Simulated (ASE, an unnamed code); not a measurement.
## Finding the fault: SiC(111) slab, H on both faces (450 atoms)

Program: the unnamed code. The cell: 200 Si, 200 C and 50 H.

input.yaml reads:

```yaml
crystal:
  lattice:
    - [15.41493, 0.0, 0.0]
    - [7.70746, 13.34972, 0.0]
    - [0.0, 0.0, 30.82004]
  atoms:
    - { symbol: Si, position: [0.13199, 0.1322, 0.21789] }
    - { symbol: C, position: [0.20097, 0.0003, 0.19879] }
    - { symbol: Si, position: [0.06336, 0.06719, 0.29873] }
    - { symbol: C, position: [0.13215, 0.13496, 0.27963] }
    - { symbol: Si, position: [0.00252, 0.99987, 0.3815] }
    - { symbol: C, position: [0.06699, 0.06648, 0.36062] }
    - { symbol: Si, position: [0.13494, 0.13095, 0.46372] }
    - { symbol: C, position: [0.00082, 0.99835, 0.4426] }
    - { symbol: Si, position: [0.06639, 0.06769, 0.5451] }
    - { symbol: C, position: [0.13043, 0.13619, 0.52434] }
    - { symbol: Si, position: [0.00032, 0.00106, 0.62675] }
    - { symbol: C, position: [0.06701, 0.06642, 0.60556] }
    - { symbol: Si, position: [0.13369, 0.13269, 0.70834] }
    - { symbol: C, position: [0.19927, 0.99942, 0.68892] }
    - { symbol: Si, position: [0.06596, 0.06629, 0.79039] }
    - { symbol: C, position: [0.13324, 0.13477, 0.76983] }
    - { symbol: Si, position: [0.13306, 0.33398, 0.21811] }
    - { symbol: C, position: [0.20021, 0.2018, 0.19611] }
    [... 426 atom lines left out ...]
    - { symbol: H, position: [0.99952, 0.40212, 0.16331] }
    - { symbol: H, position: [0.86706, 0.46761, 0.83719] }
    - { symbol: H, position: [0.0014, 0.59992, 0.16231] }
    - { symbol: H, position: [0.86755, 0.66604, 0.83817] }
    - { symbol: H, position: [0.99947, 0.79855, 0.1619] }
    - { symbol: H, position: [0.8661, 0.867, 0.83847] }
kpoints:
  mp_grid: { grid: [1, 1, 1] }
hamiltonian:
  xc: lda+u
  dispersion: d3bj
scf:
  occupations: { method: fixed }
  max_iter: 75
output:
  forces: true
```

Run with:

```
$ dft run input.yaml --threads 32 --pin off --max-ram 143360MiB --backend cuda --events-out ev --progress --plain --runs-dir out
```

Output:

```text
Error: YAML parse error: error: line 460 column 7: hamiltonian.xc: unknown variant `lda+u`, expected one of `lda`, `lda-pw`, `pw92`, `pbe`, `pbesol`, `rpbe`, `revpbe`, `blyp`, `pbe0`, `revpbe0`, `b3lyp`, `b3lyp5`, `hse06`, `wpbeh`, `hiss`, `lc_wpbe`, `cam_b3lyp`, `hf`, `r2scan`, `r2scanh`, `r2scan0`, `r2scan50`
   --> <input>:460:7
    |
458 |   mp_grid: { grid: [1, 1, 1] }
459 | hamiltonian:
460 |   xc: lda+u
    |       ^ hamiltonian.xc: unknown variant `lda+u`, expected one of `lda`, `lda-pw`, `pw92`, `pbe`, `pbesol`, `rpbe`, `revpbe`, `blyp`, `pbe0`, `revpbe0`, `b3lyp`, `b3lyp5`, `hse06`, `wpbeh`, `hiss`, `lc_wpbe`, `cam_b3lyp`, `hf`, `r2scan`, `r2scanh`, `r2scan0`, `r2scan50`
461 |   dispersion: d3bj
462 | scf:
    |
```

It took 0.03 s on 32 threads of Arm Neoverse V2, shared host; peak memory 0.018 GiB.

**Question.** What is wrong with this input, and how is it mended?

An unknown functional: hamiltonian.xc = "lda+u".

The fix is to type the functional by a name that the program lists.

The program refused it before any cycle.

[Logs are printed without paths, hosts, clocks, repeated set-up lines and the standing remarks that a program may print on its own settings, such as how far it seeks lower states.]

[Hosts, paths, dates, database ids (printed as entryN), source tags and the programs' standing remarks are cut or masked in the printed files.]
